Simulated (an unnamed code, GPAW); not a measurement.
# A 6-layer slab of Au(111): converging a work function

Wanted: a convergence study on the slab a 6-layer slab of Au(111).

Main program and level: GPAW 26.7.0 and the unnamed code; unnamed-code plane waves; slab in vacuum with a dipole correction, relaxation, in the first sound run; inputs show where later runs differ.

## Step 1: The structure

The cell holds 6 atoms: 6 Au. Cell: a = 2.885 Å, b = 2.885 Å, c = 27.778 Å, α = 90.0°, β = 90.0°, γ = 60.0°. Vacuum lies along c.

## Step 2: Relaxation

Forces are removed first; all later runs use this geometry. The lowest 3 atoms are held at bulk positions and keep their forces.

Input file input.yaml:

```yaml
crystal:
  lattice:
    - [2.8849956672, 0.0, 0.0]
    - [1.4424978336, 2.4984795376, 0.0]
    - [0.0, 0.0, 27.7779454915]
  atoms:
    - { symbol: Au, position: [0.3333333333, 0.3333333333, 0.2879982612] }
    - { symbol: Au, position: [0.6666666667, 0.6666666667, 0.3727989567] }
    - { symbol: Au, position: [0.0, 0.0, 0.4575996522] }
    - { symbol: Au, position: [0.3333333333, 0.3333333333, 0.5424003478] }
    - { symbol: Au, position: [0.6666666667, 0.6666666667, 0.6272010433] }
    - { symbol: Au, position: [0.0, 0.0, 0.7120017388] }
kpoints:
  mp_grid: { grid: [13, 13, 1] }
hamiltonian:
  xc: pbe
scf:
  occupations: { method: fermi_dirac, width: 0.1 }
efield:
  axis: 3
  dipole_correction: true
  ramp_width: 0.05
relax:
  f_tol: 0.02
  max_steps: 60
  constraints: [{ sites: [0, 1, 2] }]
output:
  write_potential: true
  write_density: true
  volumetric_format: npy
```

Started as:

```console
dft run input.yaml --threads 4 --pin off --max-ram 8192MiB --backend cpu --events-out ev --progress --plain --runs-dir out
```

Numbers of over 12 decimals in the logs are rounded to 6 here.

The log of the run:

```text
Engine: dft, x86_64-unknown-linux-gnu
Pseudopotentials: kind: paw
Pseudopotential: Au, paw, valence charge 19, recommended cutoff 420 eV (normal), Au.paw
Functional definition: PBE
  parameter kappa = 0.804
  parameter beta = 0.066725
  exchange = pbe_x(kappa = kappa, mu = beta*pi^2/3)
  correlation = pbe_c(beta = beta)
Crystal: 6 atoms, lattice volume = 200.226 Å³
Basis set: ecut = 420 eV, 3909 PW (Γ), exchange–correlation on 40×40×384 points (8 copies of the dense FFT grid, shifted against one another)
Bands: 69, of which v1, the nominal top of the filled ones, is band 57 counted from 1 (56 counted from 0)
Symmetry: 6 space group operations
k-points: 21 of 169 (time reversal used)
Non-local potential: Au, projectors of the file, l = 0: 3, l = 1: 2, l = 2: 2, l = 3: 1
PAW form: soft (Blöchl's): semilocal exchange-correlation on the pseudo side does not see the compensation charge
PAW one-centre angular grid: Au, 590 points (default); XC on 64 Gauss nodes
Initial density: superposition of atomic densities (neutral atoms: chi_scale 0, normalization atom), corrected by the library's trained network
Initial wavefunctions: pseudopotential atomic-orbital guess
Functional: x = pbe(κ = 0.804, μ = 0.219515), c = pbe(β = 0.066725)
SCF iter   1: F=—  HF=-78895.318649 eV  |F-HF|=—  |Δ(HF+E_count)|=         —  Δρ=4.08e-3  dr2=1.05e0  ethr=1.77e-3  p=0.000 e·Å  D=3.69e-13 V/Å  ΔV_dip=-0.00 eV  dr2_dipole=4.00e-8  V_vac-E_F(+/−)=4.69/4.69 eV  ⟨swp⟩=7.6  Hψ=6025  notcnv=0  defer=41
efield: sawtooth ramp at fractional position 0.9750 (placed from the atoms, in the widest stretch of the axis that holds none; the zero of the levels goes with the place), width 0.0500; the density the first Hamiltonian is built on has a dipole p = 0.000 e·Å; the dipole correction subtracts the counter field D = 3.69e-13 V/Å, which shifts the + side's vacuum level by -0.00 eV against the − side's; the planar-averaged density in the ramp window peaks in size at 8.8e-6 e/Å³
preconditioner: auto → LDOS  [metal: Δε(μ)=0.091 eV  Ē_g=9.567 eV  σ=0.100 eV  W_gap=0.22  n_scr=20 (ndim 8)  ℏωp=21.3 eV  f_vac=0.459  D(μ)=1.49/eV (n_scr^D=10)  β→1.0]
SCF iter   2: F=—  HF=-78895.282537 eV  |F-HF|=—  |Δ(HF+E_count)|=   3.61e-2  Δρ=2.24e-3  dr2=7.60e-2  ethr=9.23e-4  p=-0.000 e·Å  D=-1.77e-5 V/Å  ΔV_dip=0.00 eV  dr2_dipole=3.62e-11  V_vac-E_F(+/−)=5.30/5.30 eV  ⟨swp⟩=2.1  Hψ=1773  notcnv=0  defer=79
SCF iter   3: F=—  HF=-78895.276542 eV  |F-HF|=—  |Δ(HF+E_count)|=   6.00e-3  Δρ=5.72e-4  dr2=1.64e-3  ethr=6.67e-5  p=0.000 e·Å  D=1.10e-5 V/Å  ΔV_dip=-0.00 eV  dr2_dipole=5.96e-8  V_vac-E_F(+/−)=5.15/5.15 eV  ⟨swp⟩=2.0  Hψ=1882  notcnv=0  defer=79
SCF iter   4: F=—  HF=-78895.276996 eV  |F-HF|=—  |Δ(HF+E_count)|=   4.54e-4  Δρ=1.90e-4  dr2=1.23e-4  ethr=1.44e-6  p=-0.000 e·Å  D=-2.67e-6 V/Å  ΔV_dip=0.00 eV  dr2_dipole=3.45e-11  V_vac-E_F(+/−)=5.18/5.18 eV  ⟨swp⟩=3.1  Hψ=3381  notcnv=0  defer=79
SCF iter   5: F=—  HF=-78895.276981 eV  |F-HF|=—  |Δ(HF+E_count)|=   1.57e-5  Δρ=6.38e-5  dr2=1.62e-5  ethr=1.08e-7  p=0.000 e·Å  D=1.15e-6 V/Å  ΔV_dip=-0.00 eV  dr2_dipole=7.45e-11  V_vac-E_F(+/−)=5.18/5.18 eV  ⟨swp⟩=2.1  Hψ=2128  notcnv=0  defer=74
SCF iter   6: F=-78895.276978 eV  HF=-78895.276978 eV  |F-HF|=2.36e-7  |Δ(HF+E_count)|=   2.44e-6  Δρ=1.72e-5  dr2=6.54e-7  ethr=8.77e-9  p=-0.000 e·Å  D=-3.15e-7 V/Å  ΔV_dip=0.00 eV  dr2_dipole=2.65e-11  V_vac-E_F(+/−)=5.18/5.18 eV  ⟨swp⟩=12.5  Hψ=12406  notcnv=0
SCF 1 converged in 6 iterations: F = -78895.276978 eV  dr2 = 6.54e-7
  greatest PAW one-centre occupation: 1.000 electrons in one spin orbital (limit 2), on the Au atom at site 2 (counted from 0), in its partial waves of l = 0
relax step   1: F+E_penalty+E_count = -78895.27697838 eV  Δ(F+E_penalty+E_count) = +0.000e0 eV  max|allowed force component| = 4.680e-1 eV/Å  Δτ_max = 0.0000 Å  (6 SCF iters, dr2 threshold 1.00e-5 eV, accepted)
Initial density: handed on by an earlier stage of this run
Initial wavefunctions: those handed on with the density
iter 1 solved again at ethr=7.03e-5 eV; its pass at ethr=3.10e-3 eV (dr2=8.01e-2 eV) is discarded
SCF iter   1: F=—  HF=-78895.344146 eV  |F-HF|=—  |Δ(HF+E_count)|=         —  Δρ=5.25e-3  dr2=8.36e-2  ethr=7.03e-5  p=-0.000 e·Å  D=-7.00e-6 V/Å  ΔV_dip=0.00 eV  dr2_dipole=8.96e-3  V_vac-E_F(+/−)=5.21/5.21 eV  ⟨swp⟩=2.0  Hψ=5966  notcnv=0  defer=66
efield: sawtooth ramp at fractional position 0.9750 (handed on by an earlier solve), width 0.0500; the density the first Hamiltonian is built on has a dipole p = -0.000 e·Å; the dipole correction subtracts the counter field D = -7.00e-6 V/Å, which shifts the + side's vacuum level by +0.00 eV against the − side's; the planar-averaged density in the ramp window peaks in size at 1.5e-5 e/Å³
preconditioner: auto → LDOS  [metal: Δε(μ)=0.049 eV  Ē_g=9.599 eV  σ=0.100 eV  W_gap=0.12  n_scr=20 (ndim 8)  ℏωp=21.3 eV  f_vac=0.453  D(μ)=1.84/eV (n_scr^D=10)  β→1.0]
SCF iter   2: F=—  HF=-78895.348059 eV  |F-HF|=—  |Δ(HF+E_count)|=   3.91e-3  Δρ=3.85e-3  dr2=9.76e-2  ethr=7.03e-5  p=0.004 e·Å  D=4.06e-3 V/Å  ΔV_dip=-0.11 eV  dr2_dipole=1.98e-2  V_vac-E_F(+/−)=5.07/5.18 eV  ⟨swp⟩=2.3  Hψ=2323  notcnv=0  defer=66
SCF iter   3: F=—  HF=-78895.329173 eV  |F-HF|=—  |Δ(HF+E_count)|=   1.89e-2  Δρ=7.37e-4  dr2=2.92e-3  ethr=7.03e-5  p=-0.003 e·Å  D=-2.56e-3 V/Å  ΔV_dip=0.07 eV  dr2_dipole=9.24e-4  V_vac-E_F(+/−)=5.25/5.18 eV  ⟨swp⟩=2.0  Hψ=2308  notcnv=0  defer=66
SCF iter   4: F=—  HF=-78895.329316 eV  |F-HF|=—  |Δ(HF+E_count)|=   1.44e-4  Δρ=3.61e-4  dr2=7.87e-4  ethr=2.56e-6  p=-0.003 e·Å  D=-2.36e-3 V/Å  ΔV_dip=0.07 eV  dr2_dipole=1.51e-4  V_vac-E_F(+/−)=5.24/5.18 eV  ⟨swp⟩=2.6  Hψ=2406  notcnv=0  defer=77
SCF iter   5: F=—  HF=-78895.329155 eV  |F-HF|=—  |Δ(HF+E_count)|=   1.61e-4  Δρ=7.40e-5  dr2=3.26e-5  ethr=6.91e-7  p=-0.003 e·Å  D=-2.91e-3 V/Å  ΔV_dip=0.08 eV  dr2_dipole=6.66e-6  V_vac-E_F(+/−)=5.26/5.18 eV  ⟨swp⟩=2.2  Hψ=2098  notcnv=0  defer=77
SCF iter   6: F=-78895.329150 eV  HF=-78895.329151 eV  |F-HF|=1.19e-6  |Δ(HF+E_count)|=   3.96e-6  Δρ=2.97e-5  dr2=2.10e-6  ethr=1.20e-8  p=-0.003 e·Å  D=-2.92e-3 V/Å  ΔV_dip=0.08 eV  dr2_dipole=5.60e-7  V_vac-E_F(+/−)=5.26/5.18 eV  ⟨swp⟩=13.0  Hψ=13985  notcnv=0
SCF 2 converged in 6 iterations: F = -78895.329150 eV  dr2 = 2.10e-6
  Residual-converged pass: ⟨swp⟩=1.0  Hψ=1533  notcnv=0  max |occ|·‖R‖ = 7.0e-9 eV (tolerance 1.0e-8 eV)  dr2=2.10e-6  dr2_onsite=4.70e-8  max |Δocc| = 2.1e-11
  greatest PAW one-centre occupation: 1.000 electrons in one spin orbital (limit 2), on the Au atom at site 3 (counted from 0), in its partial waves of l = 0
[...]
preconditioner: auto → LDOS  [metal: Δε(μ)=0.046 eV  Ē_g=9.559 eV  σ=0.100 eV  W_gap=0.11  n_scr=20 (ndim 8)  ℏωp=21.3 eV  f_vac=0.448  D(μ)=1.87/eV (n_scr^D=10)  β→1.0]
SCF iter   2: F=—  HF=-78895.362094 eV  |F-HF|=—  |Δ(HF+E_count)|=   1.23e-3  Δρ=3.96e-3  dr2=8.16e-2  ethr=8.00e-5  p=0.003 e·Å  D=2.35e-3 V/Å  ΔV_dip=-0.07 eV  dr2_dipole=2.33e-2  V_vac-E_F(+/−)=5.11/5.18 eV  ⟨swp⟩=2.3  Hψ=2743  notcnv=0  defer=71
SCF iter   3: F=—  HF=-78895.346055 eV  |F-HF|=—  |Δ(HF+E_count)|=   1.60e-2  Δρ=6.56e-4  dr2=1.95e-3  ethr=7.16e-5  p=-0.004 e·Å  D=-3.25e-3 V/Å  ΔV_dip=0.09 eV  dr2_dipole=3.46e-4  V_vac-E_F(+/−)=5.27/5.18 eV  ⟨swp⟩=2.0  Hψ=2223  notcnv=0  defer=71
SCF iter   4: F=—  HF=-78895.346082 eV  |F-HF|=—  |Δ(HF+E_count)|=   2.65e-5  Δρ=2.93e-4  dr2=4.65e-4  ethr=1.71e-6  p=-0.003 e·Å  D=-2.73e-3 V/Å  ΔV_dip=0.08 eV  dr2_dipole=2.16e-4  V_vac-E_F(+/−)=5.25/5.18 eV  ⟨swp⟩=3.0  Hψ=2649  notcnv=0  defer=71
SCF iter   5: F=—  HF=-78895.346018 eV  |F-HF|=—  |Δ(HF+E_count)|=   6.31e-5  Δρ=1.31e-4  dr2=7.48e-5  ethr=4.08e-7  p=-0.003 e·Å  D=-3.14e-3 V/Å  ΔV_dip=0.09 eV  dr2_dipole=2.89e-5  V_vac-E_F(+/−)=5.26/5.18 eV  ⟨swp⟩=2.0  Hψ=1945  notcnv=0  defer=71
SCF iter   6: F=—  HF=-78895.346007 eV  |F-HF|=—  |Δ(HF+E_count)|=   1.19e-5  Δρ=2.52e-5  dr2=4.10e-6  ethr=6.56e-8  p=-0.004 e·Å  D=-3.31e-3 V/Å  ΔV_dip=0.09 eV  dr2_dipole=1.76e-6  V_vac-E_F(+/−)=5.27/5.17 eV  ⟨swp⟩=2.0  Hψ=2077  notcnv=0  defer=71
SCF iter   7: F=-78895.346006 eV  HF=-78895.346006 eV  |F-HF|=7.71e-10  |Δ(HF+E_count)|=   3.62e-7  Δρ=8.67e-6  dr2=2.06e-7  ethr=2.28e-9  p=-0.004 e·Å  D=-3.34e-3 V/Å  ΔV_dip=0.09 eV  dr2_dipole=5.48e-8  V_vac-E_F(+/−)=5.27/5.17 eV  ⟨swp⟩=12.0  Hψ=11643  notcnv=0
SCF 3 converged in 7 iterations: F = -78895.346006 eV  dr2 = 2.06e-7
relax step   3: F+E_penalty+E_count = -78895.34600615 eV  Δ(F+E_penalty+E_count) = -1.686e-2 eV  max|allowed force component| = 2.739e-2 eV/Å  Δτ_max = 0.1404 Å  (7 SCF iters, dr2 threshold 2.60e-6 eV, accepted)
SCF iter   1: F=—  HF=-78895.345918 eV  |F-HF|=—  |Δ(HF+E_count)|=         —  Δρ=2.79e-4  dr2=2.66e-4  ethr=2.24e-6  p=-0.004 e·Å  D=-3.34e-3 V/Å  ΔV_dip=0.09 eV  dr2_dipole=6.47e-5  V_vac-E_F(+/−)=5.27/5.18 eV  ⟨swp⟩=3.4  Hψ=2987  notcnv=0  defer=71
efield: sawtooth ramp at fractional position 0.9750 (handed on by an earlier solve), width 0.0500; the density the first Hamiltonian is built on has a dipole p = -0.004 e·Å; the dipole correction subtracts the counter field D = -3.34e-3 V/Å, which shifts the + side's vacuum level by +0.09 eV against the − side's; the planar-averaged density in the ramp window peaks in size at 1.2e-5 e/Å³
preconditioner: auto → LDOS  [metal: Δε(μ)=0.014 eV  Ē_g=9.538 eV  σ=0.100 eV  W_gap=0.04  n_scr=20 (ndim 8)  ℏωp=21.3 eV  f_vac=0.447  D(μ)=1.88/eV (n_scr^D=10)  β→1.0]
SCF iter   2: F=—  HF=-78895.345913 eV  |F-HF|=—  |Δ(HF+E_count)|=   4.68e-6  Δρ=2.20e-4  dr2=3.22e-4  ethr=2.33e-7  p=-0.003 e·Å  D=-3.10e-3 V/Å  ΔV_dip=0.09 eV  dr2_dipole=7.29e-5  V_vac-E_F(+/−)=5.26/5.17 eV  ⟨swp⟩=3.0  Hψ=2707  notcnv=0  defer=71
SCF iter   3: F=—  HF=-78895.345845 eV  |F-HF|=—  |Δ(HF+E_count)|=   6.77e-5  Δρ=4.29e-5  dr2=1.77e-5  ethr=2.33e-7  p=-0.004 e·Å  D=-3.49e-3 V/Å  ΔV_dip=0.10 eV  dr2_dipole=9.11e-6  V_vac-E_F(+/−)=5.27/5.17 eV  ⟨swp⟩=2.0  Hψ=2150  notcnv=0  defer=71
SCF iter   4: F=—  HF=-78895.346149 eV  |F-HF|=—  |Δ(HF+E_count)|=   3.04e-4  Δρ=2.51e-5  dr2=3.65e-6  ethr=1.56e-8  p=-0.004 e·Å  D=-3.54e-3 V/Å  ΔV_dip=0.10 eV  dr2_dipole=1.76e-7  V_vac-E_F(+/−)=5.27/5.17 eV  ⟨swp⟩=2.5  Hψ=2139  notcnv=0  defer=71
SCF iter   5: F=-78895.346149 eV  HF=-78895.346149 eV  |F-HF|=8.64e-9  |Δ(HF+E_count)|=   7.87e-7  Δρ=4.99e-6  dr2=7.52e-8  ethr=8.77e-11  p=-0.004 e·Å  D=-3.55e-3 V/Å  ΔV_dip=0.10 eV  dr2_dipole=3.06e-9  V_vac-E_F(+/−)=5.27/5.17 eV  ⟨swp⟩=10.2  Hψ=12170  notcnv=0
SCF 4 converged in 5 iterations: F = -78895.346149 eV  dr2 = 7.52e-8
relax step   4: F+E_penalty+E_count = -78895.34614856 eV  Δ(F+E_penalty+E_count) = -1.424e-4 eV  max|allowed force component| = 1.157e-3 eV/Å  Δτ_max = 0.0108 Å  (5 SCF iters, accepted)
NSCF: frozen V_eff on 21 k-points
the band table was solved once a step of the walk had ended and its energy, with any forces and stress, was formed, with the checks that follow a solve (7819 applications of the Hamiltonian). They found nothing against the state; the energy, forces and stress were not computed again (output.eigenvalues in the input reference)
WARN: The output density's exchange-correlation potential varies sharply where the density is thin. Do not read a vacuum level from v_tot or v_xc, or from such a field of the output density. On a cell that repeats whose density bears no net charge and no dipole along the vacuum's axis use v_es (v_loc + v_h of the components); under efield.dipole_correction with no amplitude use v_es + v_field, which holds any externa [...]
SCF converged after 5 iterations
Free energy (F): -78895.346149 eV
Harris-Foulkes:  -78895.346149 eV  (|F-HF|=8.64e-9)
Internal energy: -78895.287420 eV  (E = F + TS)
E sigma→0 (E₀):  -78895.316784 eV
Entropy (-TS):   -0.058729 eV (-9.788 meV/atom)
Fermi energy:    7.913832 eV
Dipole field:    D = -0.003627 V/Å  (p = -0.004014 e·Å, saw-weighted, corrected)
Work function:   Φ+ = 5.2743 eV   Φ− = 5.1735 eV
Levels:          The Fermi level and band energies are counted from a zero that moves with the ramp; work functions are not
--- Per-component energies (eV) ---
  E_band       = -2657.831402
  E_kinetic    = 3626.875163
  E_local      = -185557.169596  (includes V_loc(G=0)·N_el)
  E_nonlocal   = 446.074276
  E_hartree    = 91322.641290
  E_xc         = -1366.067633
  E_vxc        = -1648.559692  (∫ρ·V_xc dr)
  E_paw        = -58240.861260  (= ΣΔE_a)
  E_vpaw       = -2170.412554  (= ΣTr[D̂ρ^β])
  E_aug_tail   = 0.008686  (compensation charges beyond the density's cutoff)
  E_efield     = 0.000007  (sawtooth field / dipole correction)
  E_vefield    = 0.045418  (∫n·V_field dr)
  E_ewald      = 70873.211648
  E_smearing   = -0.058729  (= −TS)
  E_closure    = 0.000000  (closes the sum)
  Σ components = -78895.346149   (vs F -78895.346149, Δ=0.00e0)
--- Forces (eV/Å), atoms counted from 1 ---
  atom   1  Au    -0.00000000     0.00000000    -0.47441033
  atom   2  Au    -0.00000000     0.00000000     0.09389069
  atom   3  Au    -0.00000000    -0.00000000     0.37919514
  atom   4  Au     0.00000000    -0.00000000    -0.00082422
  atom   5  Au     0.00000000    -0.00000000     0.00090642
  atom   6  Au     0.00000000    -0.00000000     0.00115735
  max |Σ_I F_I| component: 8.50e-5 eV/Å
--- Band table (eV; the first three rows and the last of 21) ---
  k-point 0: bands = [... 53 lower, 5.5134, 5.5134, 5.8617, 5.8617, 5.9714, 5.9714, 7.1413, 7.8275, ... 8 higher]
  k-point 1: bands = [... 53 lower, 5.5102, 5.5426, 5.6730, 5.8625, 5.9766, 6.1584, 7.5455, 8.3873, ... 8 higher]
  k-point 2: bands = [... 53 lower, 5.2901, 5.4965, 5.8614, 5.8773, 5.9900, 6.8023, 8.2614, 9.5321, ... 8 higher]
  k-point 20: bands = [... 53 lower, 5.9843, 9.8353, 10.4012, 11.0855, 11.2219, 11.3105, 11.6550, 12.3712, ... 8 higher]
--- Relaxed structure (4 steps of the walk, 4 accepted, 0 SCFs on fresh bases) ---
  F+E_penalty+E_count = -78895.34614856 eV   max|allowed force component| = 1.157e-3 eV/Å
  atoms:
    - { symbol: Au, position: [0.333333, 0.333333, 0.287998] }
    - { symbol: Au, position: [0.666667, 0.666667, 0.372799] }
    - { symbol: Au, position: [0.0, 0.0, 0.457600] }
    - { symbol: Au, position: [0.333333, 0.333333, 0.546327] }
    - { symbol: Au, position: [0.666667, 0.666667, 0.634535] }
    - { symbol: Au, position: [-4.438432948258599e-18, 0, 0.724458] }
```

The job ended after 15 s (4 threads of Intel Xeon Gold 6455B (Sapphire Rapids), shared host; peak memory 0.77 GiB; 55 s of CPU time).

The steps of the relaxation:

```tsv
step	energy less that of the first step (eV)	largest force component (eV/Å)
1	0.0000	0.4680
2	-0.0522	0.2039
3	-0.0690	0.0274
4	-0.0692	0.0012
```

Forces are held to the 6 operations that the run works with; a distortion that breaks them can't arise in this run.

The atoms that moved most (Å):

```tsv
atom	dx	dy	dz	length
Au6	0.000	0.000	0.346	0.346
Au5	0.000	0.000	0.204	0.204
Au4	0.000	0.000	0.109	0.109
```

Final coordinates:

```xyz
6
Lattice="2.8850 0.0000 0.0000 1.4425 2.4985 0.0000 0.0000 0.0000 27.7779" Properties=species:S:1:pos:R:3
Au    1.4425    0.8328    8.0000
Au    2.8850    1.6657   10.3556
Au    0.0000    0.0000   12.7112
Au    1.4425    0.8328   15.1759
Au    2.8850    1.6657   17.6261
Au    0.0000    0.0000   20.1240
```

Numbers from this step:

```yaml
free_energy: -78895.3461 eV
smearing_term_ts: 0.05873 eV
symmetry_operations: 6
upper_work_function: 5.274 eV
lower_work_function: 5.174 eV
dipole_along_the_normal: -0.004014 e·Å
dipole_field: -0.003627 V/Å
vacuum_level_above: 13.19 eV
vacuum_level_below: 13.09 eV
```

The electrostatic potential energy of an electron (with the applied field's), less the Fermi level, planar mean oscillates, so the rows of the table below give means over windows of 2.46 Å about each position, cut where the curve ends. Its maxima inside the range that stand out by 2 % of the span (Å: eV): 9.1: 0.384, 11.6: 0.306, 13.9: 1.01, 16.3: 1.01, 19.0: 1.39. Its minima: 8.0: -16.8, 10.4: -17.1, 12.7: -17.2, 15.2: -17.1, 17.7: -17.0, 20.1: -16.8.

Electrostatic potential energy of an electron (with the applied field's), less the Fermi level, planar mean against z; means over each step:

```tsv
z (Å)	electrostatic potential energy of an electron (with the applied field's), less the Fermi level, planar mean (eV)
1.23	5.18
3.69	5.17
6.15	3.32
8.61	-8.51
11.07	-8.86
13.53	-8.11
15.99	-8.13
18.45	-7.67
20.91	-4.97
23.37	5.24
25.83	5.27
```

The valence density, planar mean oscillates, so the rows of the table below give means over windows of 2.46 Å about each position, cut where the curve ends. Its maxima inside the range that stand out by 2 % of the span (Å: e/Å³): 8.0: 2.34, 10.4: 2.33, 12.7: 2.35, 15.2: 2.35, 17.7: 2.35, 20.1: 2.35. Its minima: 9.1: 0.251, 11.6: 0.249, 13.9: 0.213, 16.3: 0.217, 18.8: 0.201.

Table of valence density, planar mean by z; means over each step:

z (Å), valence density, planar mean (e/Å³) and a bar:
```
     3.69       0.00 
     6.15       0.10 ###
     8.61       1.11 ##############################
    11.07       1.13 ##############################
    13.53       1.07 ############################
    15.99       1.08 #############################
    18.45       1.05 ############################
    20.91       0.89 ########################
    23.37       0.00 
    25.83       0.00
```

The relaxation lowered the energy of the cell by 0.0692 eV.

(Continued in part 2 of 3.)

[Logs are printed without paths, hosts, clocks, repeated set-up lines and the standing remarks that a program may print on its own settings, such as how far it seeks lower states.]

[Hosts, paths, dates, database ids (printed as entryN), source tags and the programs' standing remarks are cut or masked in the printed files.]
